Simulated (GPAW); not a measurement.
## Core-hole calculation of the O K edge in SnO2 (Pnnm)

Aim: the near-edge shape at the O K edge of SnO2 (Pnnm), and what the core hole does to it.

Main program and level: GPAW 26.7.0; X-ray absorption from dipole matrix elements to empty bands, plane-wave PAW LDA.

Most raw output is cut from this account.

**1. The structure**

Symmetry: Pnnm, No. 58, orthorhombic system. Conventional cell: a = 4.788 Å, b = 4.867 Å, c = 3.241 Å, α = 90.00°, β = 90.00°, γ = 90.00°. Nearest to Sn lie 6 O at 2.09 to 2.10 Å. Nearest to O lie 3 Sn at 2.09 to 2.10 Å. Farther neighbours and most contacts between anions are not listed.

As a file:

```cif
data_structure
_symmetry_space_group_name_H-M 'Pnnm'
_symmetry_Int_Tables_number 58
_cell_length_a 4.7880
_cell_length_b 4.8666
_cell_length_c 3.2409
_cell_angle_alpha 90.000
_cell_angle_beta 90.000
_cell_angle_gamma 90.000
_cell_volume 75.52
loop_
_atom_site_label
_atom_site_type_symbol
_atom_site_symmetry_multiplicity
_atom_site_Wyckoff_symbol
_atom_site_fract_x
_atom_site_fract_y
_atom_site_fract_z
_atom_site_occupancy
Sn1 Sn 2 a 0.00000 0.00000 0.00000 1
O1 O 4 g 0.70815 0.67896 0.00000 1
```

**2. Ground state of the crystal**

The ground state comes first: it tells whether the system has a gap, which decides how the excited electron is treated.

scf.py

```python
import numpy as np
from ase import Atoms
from ase.parallel import parprint, paropen
from gpaw import GPAW, PW, FermiDirac, Mixer, MixerDif, setup_paths
from gpaw.test import gen
setup_paths.insert(0, '.')
gen('O', name='nch1s', xcname='LDA', corehole=(1, 0, 0), write_xml=True)
from gpaw.mpi import world
world.barrier()

atoms = Atoms('Sn2O4',
    cell=[[4.788004, 0, 0],
     [0, 4.866582, 0],
     [0, 0, 3.240898]],
    scaled_positions=[[0, 0, 0],
     [0.5, 0.5, 0.5],
     [0.708145, 0.678958, 0],
     [0.208145, 0.821042, 0.5],
     [0.791855, 0.178958, 0.5],
     [0.291855, 0.321042, 0]],
    pbc=True)
atoms.calc = calc = GPAW(legacy_gpaw=True, mode=PW(500), xc='LDA', setups={2: 'nch1s'},
    kpts={'size': (5, 5, 8), 'gamma': True}, occupations=FermiDirac(0.05),
    charge=0, mixer=Mixer(0.1, 5, 50), maxiter=150,
    convergence={'density': 0.0001}, txt='scf.txt')
energy = atoms.get_potential_energy() + calc.get_reference_energy()
ef = calc.get_fermi_level()
out = dict(energy=energy, fermi=ef, forces=atoms.get_forces().tolist())
parprint(f'all-electron energy {energy:.4f} eV, Fermi level {ef:.4f} eV')
ev = np.array([[calc.get_eigenvalues(k, s) for k in range(len(calc.get_ibz_k_points()))] for s in range(calc.get_number_of_spins())])
out['homo'], out['lumo'], out['counts'] = ev[ev < ef].max(), ev[ev > ef].min(), sorted(set((ev < ef).sum((0, 2)).tolist()))
out['filled'] = (ev[:, 0] < ef).sum(1).tolist()
import json
with paropen('out.json', 'w') as f:
    json.dump(out, f)
```

Launch:

```
$ OMP_NUM_THREADS=1 mpirun -n 4 gpaw python scf.py
```

Elapsed: 19 s, on 4 MPI ranks of Arm Neoverse V2, shared host; peak memory 0.21 GiB.

The mesh shows a gap of 0.68 eV, so the hole is first treated in a charged cell, without the excited electron.

**3. Spectrum without a core hole, O atom 3**

Without a hole the spectrum is the empty density of states of the right symmetry on the absorber, weighted by matrix elements. It needs only the small cell and serves as the baseline. The data set with a hole of occupation 0 only carries the core orbital.

The absorber has 3 Sn at 2.09 Å (distorted trigonal planar, site symmetry m).

xas.py

```python
import numpy as np
from ase import Atoms
from ase.parallel import parprint, paropen
from gpaw import GPAW, PW, FermiDirac, Mixer, MixerDif, setup_paths
from gpaw.test import gen
setup_paths.insert(0, '.')
gen('O', name='nch1s', xcname='LDA', corehole=(1, 0, 0), write_xml=True)
from gpaw.mpi import world
world.barrier()

atoms = Atoms('Sn2O4',
    cell=[[4.788004, 0, 0],
     [0, 4.866582, 0],
     [0, 0, 3.240898]],
    scaled_positions=[[0, 0, 0],
     [0.5, 0.5, 0.5],
     [0.708145, 0.678958, 0],
     [0.208145, 0.821042, 0.5],
     [0.791855, 0.178958, 0.5],
     [0.291855, 0.321042, 0]],
    pbc=True)
atoms.calc = calc = GPAW(legacy_gpaw=True, mode=PW(500), xc='LDA', setups={2: 'nch1s'},
    kpts={'size': (5, 5, 8), 'gamma': True}, occupations=FermiDirac(0.02),
    charge=0, mixer=Mixer(0.1, 5, 50), maxiter=150,
    convergence={'density': 0.0001}, txt='scf.txt')
energy = atoms.get_potential_energy() + calc.get_reference_energy()
ef = calc.get_fermi_level()
out = dict(energy=energy, fermi=ef, forces=atoms.get_forces().tolist())
parprint(f'all-electron energy {energy:.4f} eV, Fermi level {ef:.4f} eV')
ev = np.array([[calc.get_eigenvalues(k, s) for k in range(len(calc.get_ibz_k_points()))] for s in range(calc.get_number_of_spins())])
out['homo'], out['lumo'], out['counts'] = ev[ev < ef].max(), ev[ev > ef].min(), sorted(set((ev < ef).sum((0, 2)).tolist()))
out['filled'] = (ev[:, 0] < ef).sum(1).tolist()

from ase.units import Ha
from gpaw.xas import dipole_matrix_elements
nb = int(calc.get_number_of_electrons() / 2) + 48
top, nb = nb, nb + 8 + nb // 12
nscf = calc.fixed_density(kpts={'size': (3, 3, 5), 'gamma': True}, nbands=nb,
    convergence={'bands': top, 'eigenstates': 1e-5}, maxiter=60, txt='nscf.txt')
cell = atoms.cell.array
ops = [cell.T @ U.T @ np.linalg.inv(cell.T) for U in nscf.wfs.kd.symmetry.op_scc]
filled = [26]  # bands filled in the ground state, by spin
E = np.arange(-25, 34, 0.1)
fwhm = np.interp(E, [4, 25], [0.9, 3.5])
Y, X, zero, highest = 0, 0, 1e9, 1e9
for spin in range(nscf.get_number_of_spins()):
    wfs = nscf.wfs
    A = dipole_matrix_elements(wfs.setups[2])
    eps = np.zeros((wfs.kd.nibzkpts, nb))
    d = np.zeros((3, A.shape[1], wfs.kd.nibzkpts, nb), complex)
    for kpt in wfs.kpt_u:
        if kpt.s == spin and 2 in kpt.P_ani:
            eps[kpt.k] = kpt.eps_n * Ha
            d[:, :, kpt.k] = (kpt.weight * wfs.nspins / 2) ** 0.5 * np.inner(A, kpt.P_ani[2])
    world.sum(eps)
    world.sum(d)
    T = np.einsum('amkn,bmkn->abkn', d, d.conj()).real
    T = sum(np.einsum('ai,ijkn,bj->abkn', R, T, R) for R in ops) / len(ops)
    empty = np.ones_like(eps, bool) & (np.arange(nb) >= filled[spin])
    zero, highest = min(zero, eps[empty].min()), min(highest, eps[:, top - 1].min())
    lines = [(eps, T, empty)] if spin == 0 else lines + [(eps, T, empty)]
for eps, T, empty in lines:
    f = np.einsum('aakn->akn', T).reshape(3, -1)
    x = eps.ravel() - zero
    w = np.interp(x, E, fwhm) / 2.35482
    g = np.exp(-0.5 * ((E[:, None] - x) / w) ** 2) / (w * (2 * np.pi) ** 0.5)
    Y = Y + (f * empty.ravel()) @ g.T
    X = X + (f * ~empty.ravel()) @ g.T
out.update(E=E.round(2).tolist(), xas=Y.tolist(), xes=X.tolist(), zero=zero, valid=highest - zero, nk=len(eps), nb=nb)
for i in range(0, len(E), 10):
    parprint(f'{E[i]:7.2f}', *(f'{v:10.3e}' for v in Y[:, i]))
import json
with paropen('out.json', 'w') as f:
    json.dump(out, f)
```

Launch:

```
$ OMP_NUM_THREADS=1 mpirun -n 4 gpaw python xas.py
```

Wall time 27 s (4 MPI ranks); peak memory 0.25 GiB.

The O K spectrum, O atom 3, no core hole (energy from the lowest empty level; intensity scaled to a mean of 1 over the first 20 eV; polarised curves are means over the symmetry-equivalent atoms):

| E (eV) | isotropic | ε ∥ x | ε ∥ y | ε ∥ z |
| --- | --- | --- | --- | --- |
| -2.00 | 0.00 | 0.00 | 0.00 | 0.00 |
| -1.25 | 0.00 | 0.00 | 0.00 | 0.00 |
| -0.50 | 0.01 | 0.02 | 0.00 | 0.00 |
| 0.25 | 0.01 | 0.03 | 0.00 | 0.00 |
| 1.00 | 0.01 | 0.02 | 0.01 | 0.01 |
| 1.75 | 0.23 | 0.25 | 0.20 | 0.23 |
| 2.50 | 0.44 | 0.46 | 0.45 | 0.42 |
| 3.25 | 0.95 | 0.85 | 0.82 | 1.18 |
| 4.00 | 1.88 | 1.33 | 1.37 | 2.95 |
| 4.75 | 1.61 | 1.16 | 1.21 | 2.46 |
| 5.50 | 0.85 | 0.66 | 0.68 | 1.20 |
| 6.25 | 0.56 | 0.49 | 0.47 | 0.71 |
| 7.00 | 1.13 | 0.81 | 0.79 | 1.78 |
| 7.75 | 1.09 | 0.87 | 0.87 | 1.51 |
| 8.50 | 1.32 | 1.00 | 1.00 | 1.96 |
| 9.25 | 2.23 | 1.85 | 1.81 | 3.04 |
| 10.00 | 2.71 | 2.74 | 2.81 | 2.59 |
| 10.75 | 2.79 | 3.17 | 3.27 | 1.93 |
| 11.50 | 2.36 | 2.74 | 2.75 | 1.59 |
| 12.25 | 1.42 | 1.63 | 1.55 | 1.08 |
| 13.00 | 0.77 | 0.90 | 0.80 | 0.60 |
| 13.75 | 0.52 | 0.64 | 0.58 | 0.34 |
| 14.50 | 0.40 | 0.51 | 0.47 | 0.23 |
| 15.25 | 0.36 | 0.42 | 0.40 | 0.25 |
| 16.00 | 0.41 | 0.41 | 0.44 | 0.37 |
| 16.75 | 0.49 | 0.44 | 0.55 | 0.47 |
| 17.50 | 0.53 | 0.48 | 0.63 | 0.48 |
| 18.25 | 0.53 | 0.52 | 0.65 | 0.43 |
| 19.00 | 0.54 | 0.56 | 0.64 | 0.41 |
| 19.75 | 0.54 | 0.57 | 0.62 | 0.42 |
| 20.50 | 0.55 | 0.58 | 0.60 | 0.46 |
| 21.25 | 0.58 | 0.62 | 0.60 | 0.51 |
| 22.00 | 0.62 | 0.67 | 0.61 | 0.57 |
| 22.75 | 0.65 | 0.70 | 0.61 | 0.64 |
| 23.50 | 0.67 | 0.69 | 0.60 | 0.72 |
| 24.25 | 0.69 | 0.69 | 0.58 | 0.81 |
| 25.00 | 0.74 | 0.71 | 0.59 | 0.93 |
| 25.75 | 0.81 | 0.75 | 0.61 | 1.06 |
| 26.50 | 0.85 | 0.76 | 0.65 | 1.15 |
| 27.25 | 0.85 | 0.73 | 0.67 | 1.15 |
| 28.00 | 0.83 | 0.70 | 0.70 | 1.08 |
| 28.75 | 0.82 | 0.69 | 0.76 | 1.00 |
| 29.50 | 0.85 | 0.72 | 0.84 | 0.98 |
| 30.25 | 0.92 | 0.80 | 0.94 | 1.02 |
| 31.00 | 1.01 | 0.92 | 1.01 | 1.10 |
| 31.75 | 1.08 | 1.03 | 1.08 | 1.13 |

Main maxima below 24 eV (height): 4.3 eV (2.04), 7.3 eV (1.21) and 10.6 eV (2.80). A K edge sees empty p states on the absorber.

The same matrix elements for filled bands give the O K emission of O atom 3 (ground-state approximation; energy from the lowest empty level, largest value 1):

| E (eV) | emission |
| --- | --- |
| -24.00 | 0.00 |
| -23.25 | 0.00 |
| -22.50 | 0.00 |
| -21.75 | 0.00 |
| -21.00 | 0.01 |
| -20.25 | 0.00 |
| -19.50 | 0.00 |
| -18.75 | 0.00 |
| -18.00 | 0.00 |
| -17.25 | 0.00 |
| -16.50 | 0.00 |
| -15.75 | 0.00 |
| -15.00 | 0.00 |
| -14.25 | 0.00 |
| -13.50 | 0.00 |
| -12.75 | 0.00 |
| -12.00 | 0.00 |
| -11.25 | 0.00 |
| -10.50 | 0.00 |
| -9.75 | 0.00 |
| -9.00 | 0.01 |
| -8.25 | 0.08 |
| -7.50 | 0.10 |
| -6.75 | 0.07 |
| -6.00 | 0.11 |
| -5.25 | 0.24 |
| -4.50 | 0.32 |
| -3.75 | 0.37 |
| -3.00 | 0.44 |
| -2.25 | 0.66 |
| -1.50 | 0.97 |
| -0.75 | 0.28 |
| 0.00 | 0.01 |
| 0.75 | 0.00 |
| 1.50 | 0.00 |
| 2.25 | 0.00 |
| 3.00 | 0.00 |

Emission maxima: -1.6 eV (1.00).

**4. Reference energy of the supercell**

The photon energy needs a difference of total energies, so the cell and mesh of the coming hole run are first run without a hole.

scf.py: that of step 2 with these lines changed.

```diff
@@ -10,15 +10,33 @@
 
-atoms = Atoms('Sn2O4',
-    cell=[[4.788004, 0, 0],
-     [0, 4.866582, 0],
-     [0, 0, 3.240898]],
+atoms = Atoms('Sn8O16',
+    cell=[[-4.788004, 4.866582, 0],
+     [-4.788004, -4.866582, 0],
+     [4.788004, 0, 6.481796]],
     scaled_positions=[[0, 0, 0],
-     [0.5, 0.5, 0.5],
-     [0.708145, 0.678958, 0],
-     [0.208145, 0.821042, 0.5],
-     [0.791855, 0.178958, 0.5],
-     [0.291855, 0.321042, 0]],
+     [0.5, 0.5, 0],
+     [0.25, 0.25, 0.5],
+     [0.75, 0.75, 0.5],
+     [0.125, 0.625, 0.25],
+     [0.625, 0.125, 0.25],
+     [0.375, 0.875, 0.75],
+     [0.875, 0.375, 0.75],
+     [0.9854065, 0.3064485, 0],
+     [0.4854065, 0.8064485, 0],
+     [0.2354065, 0.5564485, 0.5],
+     [0.7354065, 0.0564485, 0.5],
+     [0.4314485, 0.6104065, 0.25],
+     [0.9314485, 0.1104065, 0.25],
+     [0.6814485, 0.8604065, 0.75],
+     [0.1814485, 0.3604065, 0.75],
+     [0.8185515, 0.6395935, 0.25],
+     [0.3185515, 0.1395935, 0.25],
+     [0.0685515, 0.8895935, 0.75],
+     [0.5685515, 0.3895935, 0.75],
+     [0.0145935, 0.6935515, 0],
+     [0.5145935, 0.1935515, 0],
+     [0.2645935, 0.9435515, 0.5],
+     [0.7645935, 0.4435515, 0.5]],
     pbc=True)
-atoms.calc = calc = GPAW(legacy_gpaw=True, mode=PW(500), xc='LDA', setups={2: 'nch1s'},
-    kpts={'size': (5, 5, 8), 'gamma': True}, occupations=FermiDirac(0.05),
+atoms.calc = calc = GPAW(legacy_gpaw=True, mode=PW(500), xc='LDA', setups={8: 'nch1s'},
+    kpts={'size': (2, 2, 2), 'gamma': True}, occupations=FermiDirac(0.02),
     charge=0, mixer=Mixer(0.1, 5, 50), maxiter=150,
```

Launch:

```
$ OMP_NUM_THREADS=1 mpirun -n 4 gpaw python scf.py
```

Run time: 56 s. Hardware: 4 MPI ranks; peak memory 0.34 GiB; 3.7 min of CPU time.

Reference energy: -1375539.101 eV with the cores included.

**5. Spectrum with FCH, O atom 3**

The holes are 6.8 Å apart. In GPAW the data set carries the hole's charge, so charge=0 means a charged cell and charge=-1 a neutral one. The excited electron is left out and a uniform background balances the charge. After the field has converged, empty bands are computed with the density fixed and the dipole matrix elements are summed.

xas.py: that of step 3 with these lines changed.

```diff
@@ -6,3 +6,3 @@
 setup_paths.insert(0, '.')
-gen('O', name='nch1s', xcname='LDA', corehole=(1, 0, 0), write_xml=True)
+gen('O', name='fch1s', xcname='LDA', corehole=(1, 0, 1), write_xml=True)
 from gpaw.mpi import world
@@ -10,15 +10,33 @@
 
-atoms = Atoms('Sn2O4',
-    cell=[[4.788004, 0, 0],
-     [0, 4.866582, 0],
-     [0, 0, 3.240898]],
+atoms = Atoms('Sn8O16',
+    cell=[[-4.788004, 4.866582, 0],
+     [-4.788004, -4.866582, 0],
+     [4.788004, 0, 6.481796]],
     scaled_positions=[[0, 0, 0],
-     [0.5, 0.5, 0.5],
-     [0.708145, 0.678958, 0],
-     [0.208145, 0.821042, 0.5],
-     [0.791855, 0.178958, 0.5],
-     [0.291855, 0.321042, 0]],
+     [0.5, 0.5, 0],
+     [0.25, 0.25, 0.5],
+     [0.75, 0.75, 0.5],
+     [0.125, 0.625, 0.25],
+     [0.625, 0.125, 0.25],
+     [0.375, 0.875, 0.75],
+     [0.875, 0.375, 0.75],
+     [0.9854065, 0.3064485, 0],
+     [0.4854065, 0.8064485, 0],
+     [0.2354065, 0.5564485, 0.5],
+     [0.7354065, 0.0564485, 0.5],
+     [0.4314485, 0.6104065, 0.25],
+     [0.9314485, 0.1104065, 0.25],
+     [0.6814485, 0.8604065, 0.75],
+     [0.1814485, 0.3604065, 0.75],
+     [0.8185515, 0.6395935, 0.25],
+     [0.3185515, 0.1395935, 0.25],
+     [0.0685515, 0.8895935, 0.75],
+     [0.5685515, 0.3895935, 0.75],
+     [0.0145935, 0.6935515, 0],
+     [0.5145935, 0.1935515, 0],
+     [0.2645935, 0.9435515, 0.5],
+     [0.7645935, 0.4435515, 0.5]],
     pbc=True)
-atoms.calc = calc = GPAW(legacy_gpaw=True, mode=PW(500), xc='LDA', setups={2: 'nch1s'},
-    kpts={'size': (5, 5, 8), 'gamma': True}, occupations=FermiDirac(0.02),
+atoms.calc = calc = GPAW(legacy_gpaw=True, mode=PW(500), xc='LDA', setups={8: 'fch1s'},
+    kpts={'size': (2, 2, 2), 'gamma': True}, occupations=FermiDirac(0.02),
     charge=0, mixer=Mixer(0.1, 5, 50), maxiter=150,
@@ -35,5 +53,5 @@
 from gpaw.xas import dipole_matrix_elements
-nb = int(calc.get_number_of_electrons() / 2) + 48
+nb = int(calc.get_number_of_electrons() / 2) + 182
 top, nb = nb, nb + 8 + nb // 12
-nscf = calc.fixed_density(kpts={'size': (3, 3, 5), 'gamma': True}, nbands=nb,
+nscf = calc.fixed_density(kpts={'size': (3, 3, 3), 'gamma': True}, nbands=nb,
     convergence={'bands': top, 'eigenstates': 1e-5}, maxiter=60, txt='nscf.txt')
@@ -41,4 +59,4 @@
 ops = [cell.T @ U.T @ np.linalg.inv(cell.T) for U in nscf.wfs.kd.symmetry.op_scc]
-filled = [26]  # bands filled in the ground state, by spin
-E = np.arange(-25, 34, 0.1)
+filled = [104]  # bands filled in the ground state, by spin
+E = np.arange(-6, 34, 0.1)
 fwhm = np.interp(E, [4, 25], [0.9, 3.5])
@@ -47,3 +65,3 @@
     wfs = nscf.wfs
-    A = dipole_matrix_elements(wfs.setups[2])
+    A = dipole_matrix_elements(wfs.setups[8])
     eps = np.zeros((wfs.kd.nibzkpts, nb))
@@ -51,5 +69,5 @@
     for kpt in wfs.kpt_u:
-        if kpt.s == spin and 2 in kpt.P_ani:
+        if kpt.s == spin and 8 in kpt.P_ani:
             eps[kpt.k] = kpt.eps_n * Ha
-            d[:, :, kpt.k] = (kpt.weight * wfs.nspins / 2) ** 0.5 * np.inner(A, kpt.P_ani[2])
+            d[:, :, kpt.k] = (kpt.weight * wfs.nspins / 2) ** 0.5 * np.inner(A, kpt.P_ani[8])
     world.sum(eps)
```

Launch:

```
$ OMP_NUM_THREADS=1 mpirun -n 4 gpaw python xas.py
```

Wall time 5.4 min (4 MPI ranks); peak memory 0.54 GiB.

The O K spectrum, O atom 3, full core hole (charged cell) (energy from the lowest empty level; intensity scaled to a mean of 1 over the first 20 eV; polarised curves are means over the symmetry-equivalent atoms):

| E (eV) | isotropic | ε ∥ x | ε ∥ y | ε ∥ z |
| --- | --- | --- | --- | --- |
| -2.0 | 0.00 | 0.00 | 0.00 | 0.00 |
| -1.0 | 0.00 | 0.00 | 0.00 | 0.00 |
| 0.0 | 0.00 | 0.01 | 0.00 | 0.00 |
| 1.0 | 0.08 | 0.09 | 0.07 | 0.10 |
| 2.0 | 0.27 | 0.29 | 0.25 | 0.28 |
| 3.0 | 1.93 | 1.50 | 1.50 | 2.78 |
| 4.0 | 2.07 | 1.30 | 1.38 | 3.52 |
| 5.0 | 0.75 | 0.61 | 0.62 | 1.01 |
| 6.0 | 0.65 | 0.65 | 0.62 | 0.69 |
| 7.0 | 1.63 | 1.35 | 1.31 | 2.23 |
| 8.0 | 2.03 | 1.92 | 1.97 | 2.21 |
| 9.0 | 2.50 | 2.72 | 2.77 | 2.00 |
| 10.0 | 2.15 | 2.53 | 2.55 | 1.37 |
| 11.0 | 1.48 | 1.74 | 1.71 | 0.99 |
| 12.0 | 0.81 | 0.89 | 0.87 | 0.66 |
| 13.0 | 0.42 | 0.49 | 0.42 | 0.34 |
| 14.0 | 0.30 | 0.36 | 0.34 | 0.19 |
| 15.0 | 0.31 | 0.35 | 0.34 | 0.23 |
| 16.0 | 0.41 | 0.40 | 0.42 | 0.41 |
| 17.0 | 0.53 | 0.48 | 0.60 | 0.52 |
| 18.0 | 0.62 | 0.59 | 0.75 | 0.53 |
| 19.0 | 0.65 | 0.65 | 0.75 | 0.53 |
| 20.0 | 0.65 | 0.69 | 0.69 | 0.58 |
| 21.0 | 0.71 | 0.77 | 0.69 | 0.68 |
| 22.0 | 0.79 | 0.84 | 0.70 | 0.83 |
| 23.0 | 0.87 | 0.85 | 0.70 | 1.05 |
| 24.0 | 0.95 | 0.86 | 0.72 | 1.28 |
| 25.0 | 1.06 | 0.92 | 0.79 | 1.47 |
| 26.0 | 1.12 | 0.97 | 0.88 | 1.52 |
| 27.0 | 1.10 | 0.96 | 0.96 | 1.39 |
| 28.0 | 1.05 | 0.92 | 1.03 | 1.19 |
| 29.0 | 1.08 | 0.96 | 1.16 | 1.11 |
| 30.0 | 1.20 | 1.14 | 1.31 | 1.14 |
| 31.0 | 1.29 | 1.33 | 1.38 | 1.17 |
| 32.0 | 1.27 | 1.38 | 1.36 | 1.07 |

Main maxima below 24 eV (height): 3.6 eV (2.78) and 9.2 eV (2.52). 

The hole costs E(hole) − E(ground) = 527.24 eV, and the lowest empty level of the hole cell on the spectrum's mesh lies at 5.54 eV, which puts the zero at 532.78 eV. One term is added: -8.83 eV, since the hole is spin-paired here and a spin-polarised one costs that much less in the free atom (computed apart). The photon energy is then 523.95 eV. The functional and the charged cell's background leave an error in such absolute values: in the free atom LDA prices this hole 4.1 eV below PBE (computed apart), and PBE is itself good to a few eV.

**6. Excitation energy, O atom 3**

With the excited electron kept in the cell the system stays neutral, and the energy difference is an excitation energy by itself. In a small cell that electron takes up a good share of the lowest empty band, or all of one, which shifts the value from the true onset.

Changed against the first core-hole run: core hole to XCH, with the smearing that suits a partly filled band.

scf.py: that of step 4 with these lines changed.

```diff
@@ -6,3 +6,3 @@
 setup_paths.insert(0, '.')
-gen('O', name='nch1s', xcname='LDA', corehole=(1, 0, 0), write_xml=True)
+gen('O', name='fch1s', xcname='LDA', corehole=(1, 0, 1), write_xml=True)
 from gpaw.mpi import world
@@ -39,5 +39,5 @@
     pbc=True)
-atoms.calc = calc = GPAW(legacy_gpaw=True, mode=PW(500), xc='LDA', setups={8: 'nch1s'},
-    kpts={'size': (2, 2, 2), 'gamma': True}, occupations=FermiDirac(0.02),
-    charge=0, mixer=Mixer(0.1, 5, 50), maxiter=150,
+atoms.calc = calc = GPAW(legacy_gpaw=True, mode=PW(500), xc='LDA', setups={8: 'fch1s'},
+    kpts={'size': (2, 2, 2), 'gamma': True}, occupations=FermiDirac(0.04),
+    charge=-1, mixer=Mixer(0.1, 5, 50), maxiter=150,
     convergence={'density': 0.0001}, txt='scf.txt')
```

Launch:

```
$ OMP_NUM_THREADS=1 mpirun -n 4 gpaw python scf.py
```

Wall time 67 s (4 MPI ranks); peak memory 0.34 GiB; 4.5 min of CPU time.

The total-energy difference is 534.47 eV. With the free-atom term of -8.83 eV for this edge, the photon energy is 525.64 eV.

(Part 1 of 2 ends here.)

[Logs are printed without paths, hosts, clocks, repeated set-up lines and the standing remarks that a program may print on its own settings, such as how far it seeks lower states.]

[Hosts, paths, dates, database ids (printed as entryN), source tags and the programs' standing remarks are cut or masked in the printed files.]

[Lists of maxima count a maximum above −3 eV only where it reaches 4 % of the highest in the window and stands out from its surroundings by 2 % of it (1.5 % where it reaches 55 %); shoulders and weaker maxima are passed over, and of the rest the first, up to two pre-edge ones and the few strongest are named.]
